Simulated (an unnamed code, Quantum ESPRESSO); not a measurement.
# Mode couplings of TiFe in the B2 ordering in a second program

What λ does ph.x give for TiFe in the B2 ordering, and how does it hang on the broadening? The first relaxation steps of the session are not shown, so no cell shown is the starting entry, unless a step says so.

Main program and level: the unnamed code and Quantum ESPRESSO 7.5; DFT PBEsol, scalar-relativistic, plane waves, PAW, in the first sound run; inputs show where later runs differ.

## Step 1: The cell after earlier relaxation steps

Symmetry: Pm-3m, No. 221, cubic system. Conventional cell: a = 2.920 Å, b = 2.920 Å, c = 2.920 Å, α = 90.00°, β = 90.00°, γ = 90.00°. Nearest to Fe lie 8 Ti at 2.53 Å. Ti has 8 Fe at 2.53 Å nearest. Farther neighbours are not listed.

## Step 2: Relaxing cell and atoms

The structure is brought to rest under this functional. Earlier relaxation steps are not shown.

File input.yaml:

```yaml
crystal:
  lattice:
    - [2.9196938078, 0.0, 0.0]
    - [0.0, 2.9196938078, 0.0]
    - [0.0, 0.0, 2.9196938078]
  atoms:
    - { symbol: Fe, position: [0.0, 0.0, 0.0], spin: 0.13 }
    - { symbol: Ti, position: [0.5, 0.5, 0.5] }
kpoints:
  mp_grid: { grid: [10, 10, 10] }
hamiltonian:
  xc: pbesol
scf:
  occupations: { method: gaussian, width: 0.1 }
output:
  forces: true
  stress: true
  eigenvalues: true
  populations: true
magnetization:
  spin_polarized: true
relax:
  adjacent_minimum: "off"
  f_tol: 0.005
  max_steps: 80
  cell: { stress_tol: 0.05 }
```

Launch:

```sh
dft run input.yaml --threads 4 --pin off --max-ram 8192MiB --backend cpu --events-out ev --progress --plain --runs-dir out
```

Numbers of over 12 decimals in the logs are rounded to 6 here.

The program printed:

```text
[the first part of the log is left out]
  E_ewald      = -3563.417258
  E_core_change = 0.318586  (= ΣΔE_core)
  E_smearing   = -0.003522  (= −TS)
  E_closure    = 0.000000  (closes the sum)
  Σ components = -6923.699010   (vs F -6923.699010, Δ=0.00e0)
--- Forces (eV/Å), atoms counted from 1 ---
  atom   1  Fe    -0.00000000     0.00000000    -0.00000000
  atom   2  Ti     0.00000000     0.00000000     0.00000000
  max |Σ_I F_I| component: 5.78e-30 eV/Å
--- Stress (GPa, compression-positive) ---
       -0.001166       0.000000       0.000000
        0.000000      -0.001166       0.000000
       -0.000000       0.000000      -0.001166
  P = ⅓ Tr σ = -0.0012 GPa (-0.012 kbar)
--- Band table (eV; the first three rows and the last of 112) ---
  k-point 0 ↑: bands = ["-68.4681", "-38.3650", "-34.6591", "-34.6591", "-34.6591", "-14.5557", "-14.5557", "-14.5557", "10.5128", "14.1610", "14.1610", "17.1017", "17.1017", "17.1017", "19.4855", "19.4855", "21.5424", "21.5424", "21.5424"]
  k-point 1 ↑: bands = ["-68.4678", "-38.3622", "-34.6623", "-34.6586", "-34.6586", "-14.5950", "-14.5534", "-14.5534", "10.7270", "14.2639", "14.2753", "17.0861", "17.0861", "17.1493", "19.3515", "19.5356", "21.2260", "21.2260", "21.4804"]
  k-point 2 ↑: bands = ["-68.4667", "-38.3549", "-34.6706", "-34.6572", "-34.6572", "-14.6969", "-14.5474", "-14.5474", "11.3428", "14.5637", "14.5638", "17.0530", "17.0530", "17.2810", "18.9685", "19.6400", "20.5247", "20.5247", "21.3111"]
  k-point 55 ↓: bands = ["-68.4564", "-38.2386", "-34.7003", "-34.7003", "-34.7003", "-14.8564", "-14.8564", "-14.8564", "15.9445", "15.9445", "15.9445", "16.1257", "16.1257", "16.1257", "18.2314", "18.2314", "21.8646", "21.8646", "26.8506"]
--- Relaxed structure (3 steps of the walk, 3 accepted, 1 SCFs on fresh bases) ---
  F+E_penalty+E_count = -6923.69901001 eV   max|allowed force component| = 1.315e-30 eV/Å   (the final SCF, on the basis selected at the relaxed cell)
  cell:  # Å, volume = 24.7765 Å³
    - [2.915278, 0, 0]
    - [0, 2.915278, 0.0]
    - [0, 0.0, 2.915278]
  atoms:
    - { symbol: Fe, position: [0, 0, 0] }
    - { symbol: Ti, position: [0.500000, 0.500000, 0.500000] }
--- Löwdin populations: 2 sites ---
  site symbol       q [e]    m [muB]
     0     Fe     15.9575     0.0000
     1     Ti     11.7391    -0.0000
  spilling = 0.010837 (of n_electrons = 28.000000)
```

Run time: 5.3 s. Hardware: 4 threads of Arm Neoverse V1, shared host; peak memory 0.36 GiB.

Step by step:

```
step  energy less that of the first step (eV)  largest force component (eV/Å)  pressure (GPa)  volume (Å³)
   1                                   0.0000                          0.0000           -0.95        24.89
   2                                  -0.0004                          0.0000           -0.09        24.79
   3                                  -0.0004                          0.0000            0.00        24.78
   4                                  -0.0003                          0.0000            0.00        24.78
```

The log counts 1 steps on a newly chosen plane-wave basis, not all of them marked here; energy and pressure can jump at such steps.

```csv
"conventional cell, symmetrised",before,after,change
a (Å),2.920,2.915,-0.2 %
b (Å),2.920,2.915,-0.2 %
c (Å),2.920,2.915,-0.2 %
volume (Å³/atom),12.44,12.39,-0.5 %
```

The relaxed structure:

```
Fe Ti
1.0
     2.91528    0.00000    0.00000
     0.00000    2.91528    0.00000
     0.00000    0.00000    2.91528
Fe Ti
1 1
Direct
  0.00000 0.00000 0.00000
  0.50000 0.50000 0.50000
```

This step gave:

- pressure: -0.001166 GPa
- volume per atom: 12.39 Å³
- metallic on mesh: yes
- gap on the k-mesh: 0 eV

The largest force is now zero by symmetry and the largest stress component 0.0012 GPa.

## Step 3: Ground state with pw.x

ph.x needs a tightly converged ground state on the same k mesh; the cell is that of the step before.

This step: DFT PBEsol, scalar-relativistic, plane waves, GBRV ultrasoft pseudopotentials (Quantum ESPRESSO 7.5).

File pw.in:

```
 &control
    calculation='scf',
    prefix='x',
    outdir='./tmp',
    pseudo_dir='./pseudo',
    tprnfor=.true.,
    tstress=.true.,
 /
 &system
    ibrav=1,
    celldm(1)=5.50907785,
    nat=2,
    ntyp=2,
    ecutwfc=52.0,
    ecutrho=416.0,
    occupations='smearing',
    smearing='mp',
    degauss=0.01469973,
    nbnd=24,
 /
 &electrons
    conv_thr=1.0d-11,
    mixing_beta=0.5,
 /
ATOMIC_SPECIES
 Fe     55.8450  Fe.upf
 Ti     47.8670  Ti.upf
ATOMIC_POSITIONS crystal
 Fe     0.000000000   0.000000000   0.000000000
 Ti     0.500000000   0.500000000   0.500000000
K_POINTS automatic
 8 8 8 0 0 0
```

Launch:

```sh
OMP_NUM_THREADS=1 mpirun -n 4 pw.x -nk 4 -in pw.in > pw.x.log
```

The program printed:

```text
Program PWSCF v.7.5

     This program is part of the open-source Quantum ESPRESSO suite
     for quantum simulation of materials; please cite
         "P. Giannozzi et al., J. Phys.:Condens. Matter 21 395502 (2009);
         "P. Giannozzi et al., J. Phys.:Condens. Matter 29 465901 (2017);
         "P. Giannozzi et al., J. Chem. Phys. 152 154105 (2020);
     in publications or presentations arising from this work. More details at

     G-vector sticks info
     --------------------
     sticks:   dense  smooth     PW     G-vecs:    dense   smooth      PW
     Sum         997     497    161                23847     8385    1551

     Using Slab Decomposition

     bravais-lattice index     =            1
     lattice parameter (alat)  =       5.5091  a.u.
     unit-cell volume          =     167.2002 (a.u.)^3
     number of atoms/cell      =            2
     number of atomic types    =            2
     number of electrons       =        28.00
     number of Kohn-Sham states=           24
     kinetic-energy cutoff     =      52.0000  Ry
     charge density cutoff     =     416.0000  Ry
     scf convergence threshold =      1.0E-11
     mixing beta               =       0.5000
     number of iterations used =            8  plain     mixing
     Exchange-correlation= SLA  PW   PSX  PSC
                           (   1   4  10   8   0   0   0)

     celldm(1)=   5.509078  celldm(2)=   0.000000  celldm(3)=   0.000000
     celldm(4)=   0.000000  celldm(5)=   0.000000  celldm(6)=   0.000000

     crystal axes: (cart. coord. in units of alat)
               a(1) = (   1.000000   0.000000   0.000000 )
               a(2) = (   0.000000   1.000000   0.000000 )
               a(3) = (   0.000000   0.000000   1.000000 )

     reciprocal axes: (cart. coord. in units 2 pi/alat)
               b(1) = (  1.000000  0.000000  0.000000 )
               b(2) = (  0.000000  1.000000  0.000000 )
               b(3) = (  0.000000  0.000000  1.000000 )

     PseudoPot. # 1 for Fe read from file:
     ./pseudo/Fe.upf
     Pseudo is Ultrasoft + core correction, Zval = 16.0
     Using radial grid of  861 points,  6 beta functions with:
                l(1) =   0
                l(2) =   0
                l(3) =   1
                l(4) =   1
                l(5) =   2
                l(6) =   2
     Q(r) pseudized with  8 coefficients,  rinner =    1.000   1.000   1.000
                                                       1.000   1.000

     PseudoPot. # 2 for Ti read from file:
     ./pseudo/Ti.upf
     Pseudo is Ultrasoft + core correction, Zval = 12.0
     Using radial grid of  851 points,  6 beta functions with:
                l(1) =   0
                l(2) =   0
                l(3) =   1
                l(4) =   1
                l(5) =   2
                l(6) =   2
     Q(r) pseudized with  6 coefficients,  rinner =    1.000   1.000   1.000
                                                       1.000   1.000

     atomic species   valence    mass     pseudopotential
     Fe               16.00    55.84500     Fe( 1.00)
     Ti               12.00    47.86700     Ti( 1.00)

     48 Sym. Ops., with inversion, found

   Cartesian axes

     site n.     atom                  positions (alat units)
         1        Fe     tau(   1) = (   0.0000000   0.0000000   0.0000000  )
         2        Ti     tau(   2) = (   0.5000000   0.5000000   0.5000000  )

     number of k points=    35  Methfessel-Paxton smearing, width (Ry)=  0.0147
                       cart. coord. in units 2pi/alat
        k(    1) = (   0.0000000   0.0000000   0.0000000), wk =   0.0039062
        k(    2) = (   0.0000000   0.0000000   0.1250000), wk =   0.0234375
        k(    3) = (   0.0000000   0.0000000   0.2500000), wk =   0.0234375
        k(    4) = (   0.0000000   0.0000000   0.3750000), wk =   0.0234375
        k(    5) = (   0.0000000   0.0000000  -0.5000000), wk =   0.0117188
        k(    6) = (   0.0000000   0.1250000   0.1250000), wk =   0.0468750
        k(    7) = (   0.0000000   0.1250000   0.2500000), wk =   0.0937500
        k(    8) = (   0.0000000   0.1250000   0.3750000), wk =   0.0937500
        k(    9) = (   0.0000000   0.1250000  -0.5000000), wk =   0.0468750
        k(   10) = (   0.0000000   0.2500000   0.2500000), wk =   0.0468750
        k(   11) = (   0.0000000   0.2500000   0.3750000), wk =   0.0937500
        k(   12) = (   0.0000000   0.2500000  -0.5000000), wk =   0.0468750
        k(   13) = (   0.0000000   0.3750000   0.3750000), wk =   0.0468750
        k(   14) = (   0.0000000   0.3750000  -0.5000000), wk =   0.0468750
        k(   15) = (   0.0000000  -0.5000000  -0.5000000), wk =   0.0117188
        k(   16) = (   0.1250000   0.1250000   0.1250000), wk =   0.0312500
[...]
k(   28) = (   0.2500000   0.2500000  -0.5000000), wk =   0.0468750
        k(   29) = (   0.2500000   0.3750000   0.3750000), wk =   0.0937500
        k(   30) = (   0.2500000   0.3750000  -0.5000000), wk =   0.0937500
        k(   31) = (   0.2500000  -0.5000000  -0.5000000), wk =   0.0234375
        k(   32) = (   0.3750000   0.3750000   0.3750000), wk =   0.0312500
        k(   33) = (   0.3750000   0.3750000  -0.5000000), wk =   0.0468750
        k(   34) = (   0.3750000  -0.5000000  -0.5000000), wk =   0.0234375
        k(   35) = (  -0.5000000  -0.5000000  -0.5000000), wk =   0.0039062

     Dense  grid:    23847 G-vectors     FFT dimensions: (  36,  36,  36)

     Smooth grid:     8385 G-vectors     FFT dimensions: (  25,  25,  25)

     Check: negative core charge=   -0.000029

     Initial potential from superposition of free atoms

     starting charge      26.0000, renormalised to      28.0000

     negative rho (up, down):  7.891E-04 0.000E+00
     Starting wfcs are   23 randomized atomic wfcs +    1 random wfcs

     Self-consistent Calculation

     iteration #  1     ecut=    52.00 Ry     beta= 0.50
     Davidson diagonalization with overlap
     ethr =  1.00E-02,  avg # of iterations =  4.2

     negative rho (up, down):  4.508E-04 0.000E+00

     total energy              =    -361.35313422 Ry
     estimated scf accuracy    <      13.90600895 Ry

     iteration #  2     ecut=    52.00 Ry     beta= 0.50
     Davidson diagonalization with overlap
     ethr =  1.00E-02,  avg # of iterations =  3.0

     negative rho (up, down):  5.602E-04 0.000E+00

     total energy              =    -368.89614608 Ry
     estimated scf accuracy    <      37.10280062 Ry

     iteration #  3     ecut=    52.00 Ry     beta= 0.50
     Davidson diagonalization with overlap
[...]
iteration # 22     ecut=    52.00 Ry     beta= 0.50
     Davidson diagonalization with overlap
     ethr =  1.09E-08,  avg # of iterations =  1.2

     negative rho (up, down):  6.150E-04 0.000E+00

     total energy              =    -369.41008510 Ry
     estimated scf accuracy    <       0.00000068 Ry

     iteration # 23     ecut=    52.00 Ry     beta= 0.50
     Davidson diagonalization with overlap
     ethr =  2.44E-09,  avg # of iterations =  1.0

     negative rho (up, down):  6.151E-04 0.000E+00

     total energy              =    -369.41008508 Ry
     estimated scf accuracy    <       0.00000020 Ry

     iteration # 24     ecut=    52.00 Ry     beta= 0.50
     Davidson diagonalization with overlap
     ethr =  7.23E-10,  avg # of iterations =  1.0

     negative rho (up, down):  6.152E-04 0.000E+00

     total energy              =    -369.41008509 Ry
     estimated scf accuracy    <       0.00000002 Ry

     iteration # 25     ecut=    52.00 Ry     beta= 0.50
     Davidson diagonalization with overlap
     ethr =  5.81E-11,  avg # of iterations =  1.1

     negative rho (up, down):  6.152E-04 0.000E+00

     total energy              =    -369.41008509 Ry
     estimated scf accuracy    <          6.7E-10 Ry

     iteration # 26     ecut=    52.00 Ry     beta= 0.50
     Davidson diagonalization with overlap
     ethr =  2.40E-12,  avg # of iterations =  1.3

     negative rho (up, down):  6.152E-04 0.000E+00

     total energy              =    -369.41008509 Ry
     estimated scf accuracy    <          1.4E-11 Ry

     iteration # 27     ecut=    52.00 Ry     beta= 0.50
     Davidson diagonalization with overlap
     ethr =  1.00E-13,  avg # of iterations =  1.8

     negative rho (up, down):  6.152E-04 0.000E+00

     End of self-consistent calculation

          k = 0.0000 0.0000 0.0000 (  1021 PWs)   bands (ev):

   -68.6009 -38.5150 -34.7982 -34.7982 -34.7982 -14.7035 -14.7035 -14.7035
    10.3778  14.0276  14.0276  16.9610  16.9610  16.9610  19.3536  19.3536
    21.4069  21.4069  21.4069  27.9051  27.9051  27.9051  34.7890  34.7890

          k = 0.0000 0.0000 0.1250 (  1041 PWs)   bands (ev):

   -68.6003 -38.5108 -34.8031 -34.7974 -34.7974 -14.7634 -14.7000 -14.7000
    10.7104  14.1877  14.2024  16.9375  16.9375  17.0343  19.1452  19.4286
    20.9344  20.9344  21.3110  26.6067  28.6981  28.6981  34.5930  35.4733

          k = 0.0000 0.0000 0.2500 (  1049 PWs)   bands (ev):

   -68.5989 -38.5007 -34.8148 -34.7954 -34.7954 -14.9061 -14.6915 -14.6915
    11.6427  14.5933  14.6453  16.8977  16.8977  17.2262  18.5670  19.5338
    20.0123  20.0123  21.0647  24.3756  30.5840  30.5840  34.0963  35.9247

          k = 0.0000 0.0000 0.3750 (  1064 PWs)   bands (ev):

   -68.5975 -38.4906 -34.8264 -34.7935 -34.7935 -15.0460 -14.6831 -14.6831
    12.9652  14.7969  15.3042  16.8912  16.8912  17.4456  17.7818  19.2410
    19.2410  19.2897  20.7907  22.8940  32.9709  32.9709  33.6050  35.9547

          k = 0.0000 0.0000-0.5000 (  1044 PWs)   bands (ev):

   -68.5969 -38.4864 -34.8311 -34.7926 -34.7926 -15.1033 -14.6796 -14.6796
    14.1265  14.3579  15.7574  16.9036  16.9036  17.2748  17.5476  18.9405
    18.9405  18.9485  20.6662  22.5442  33.4104  35.4242  35.4242  35.6667

          k = 0.0000 0.1250 0.1250 (  1057 PWs)   bands (ev):

   -68.5997 -38.5061 -34.8053 -34.8001 -34.7966 -14.7650 -14.7526 -14.6962
[...]
k = 0.0000 0.1250 0.2500 (  1055 PWs)   bands (ev):

[...]
k = 0.0000 0.1250 0.3750 (  1064 PWs)   bands (ev):

[...]
k = 0.0000 0.1250-0.5000 (  1066 PWs)   bands (ev):

[...]
k = 0.0000 0.2500 0.2500 (  1057 PWs)   bands (ev):

[...]
k = 0.0000 0.2500 0.3750 (  1066 PWs)   bands (ev):

[...]
k = 0.0000 0.2500-0.5000 (  1074 PWs)   bands (ev):

[...]
k = 0.0000 0.3750 0.3750 (  1059 PWs)   bands (ev):

[...]
k = 0.0000 0.3750-0.5000 (  1062 PWs)   bands (ev):

[...]
k = 0.0000-0.5000-0.5000 (  1056 PWs)   bands (ev):

[...]
k = 0.1250 0.1250 0.1250 (  1060 PWs)   bands (ev):

[...]
k = 0.1250 0.1250 0.2500 (  1061 PWs)   bands (ev):

[...]
k = 0.1250 0.1250 0.3750 (  1065 PWs)   bands (ev):

[...]
k = 0.1250 0.1250-0.5000 (  1070 PWs)   bands (ev):

[...]
k = 0.1250 0.2500 0.2500 (  1060 PWs)   bands (ev):

[...]
k = 0.1250 0.2500 0.3750 (  1066 PWs)   bands (ev):

[...]
k = 0.1250 0.2500-0.5000 (  1062 PWs)   bands (ev):

[...]
k = 0.1250 0.3750 0.3750 (  1058 PWs)   bands (ev):

[...]
k = 0.1250 0.3750-0.5000 (  1056 PWs)   bands (ev):

[...]
k = 0.1250-0.5000-0.5000 (  1040 PWs)   bands (ev):

[...]
k = 0.2500 0.2500 0.2500 (  1060 PWs)   bands (ev):

[...]
k = 0.2500 0.2500 0.3750 (  1050 PWs)   bands (ev):

[...]
k = 0.2500 0.2500-0.5000 (  1062 PWs)   bands (ev):

[...]
k = 0.2500 0.3750 0.3750 (  1055 PWs)   bands (ev):

[...]
k = 0.2500 0.3750-0.5000 (  1056 PWs)   bands (ev):

[...]
k = 0.2500-0.5000-0.5000 (  1036 PWs)   bands (ev):

[...]
k = 0.3750 0.3750 0.3750 (  1046 PWs)   bands (ev):

[...]
k = 0.3750 0.3750-0.5000 (  1054 PWs)   bands (ev):

[...]
15.2972  15.4202  15.7929  15.8155  16.1392  16.4875  18.2152  18.4275
    21.0576  21.4724  25.1774  25.1832  27.6931  28.6071  29.1143  30.4347

          k = 0.3750-0.5000-0.5000 (  1064 PWs)   bands (ev):

   -68.5897 -38.3955 -34.8405 -34.8405 -34.8319 -15.0083 -15.0083 -14.9523
    15.4681  15.5777  15.6533  15.6533  16.4369  16.4369  18.0970  18.2895
    21.2869  21.7160  26.0189  26.0189  26.9678  27.7031  29.4924  30.3991

          k =-0.5000-0.5000-0.5000 (  1064 PWs)   bands (ev):

   -68.5891 -38.3894 -34.8394 -34.8394 -34.8394 -15.0045 -15.0045 -15.0045
    15.8039  15.8039  15.8039  15.9916  15.9916  15.9916  18.1030  18.1030
    21.7288  21.7288  26.7238  27.5345  27.5345  27.5345  28.8818  28.8818

     the Fermi energy is    18.0774 ev

!    total energy              =    -369.41008509 Ry
     estimated scf accuracy    <          2.2E-12 Ry
     smearing contrib. (-TS)   =       0.00032707 Ry
     internal energy E=F+TS    =    -369.41041215 Ry

     The total energy is F=E-TS. E is the sum of the following terms:
     one-electron contribution =    -151.93706435 Ry
     hartree contribution      =      91.28518368 Ry
     xc contribution           =     -46.85219370 Ry
     ewald contribution        =    -261.90633779 Ry

     convergence has been achieved in  27 iterations

     negative rho (up, down):  6.152E-04 0.000E+00

     Forces acting on atoms (cartesian axes, Ry/au):

     atom    1 type  1   force =     0.00000000    0.00000000    0.00000000
     atom    2 type  2   force =     0.00000000    0.00000000    0.00000000

     Total force =     0.000000     Total SCF correction =     0.000000

     Computing stress (Cartesian axis) and pressure

     negative rho (up, down):  6.152E-04 0.000E+00
          total   stress  (Ry/bohr**3)                   (kbar)     P=       -0.51
  -0.00000345   0.00000000   0.00000000           -0.51        0.00        0.00
   0.00000000  -0.00000345   0.00000000            0.00       -0.51        0.00
   0.00000000   0.00000000  -0.00000345            0.00        0.00       -0.51

     Writing all to output data dir ./tmp/x.save/ :
     XML data file, charge density, pseudopotentials, collected wavefunctions

   JOB DONE.
```

Numbers from this step:

```yaml
pressure: -0.05100 GPa
```

With these potentials, mesh and smearing the cell is at -0.051 GPa.

[end of part 1 of 5]

[Logs are printed without paths, hosts, clocks, repeated set-up lines and the standing remarks that a program may print on its own settings, such as how far it seeks lower states.]

[Hosts, paths, dates, database ids (printed as entryN), source tags and the programs' standing remarks are cut or masked in the printed files.]
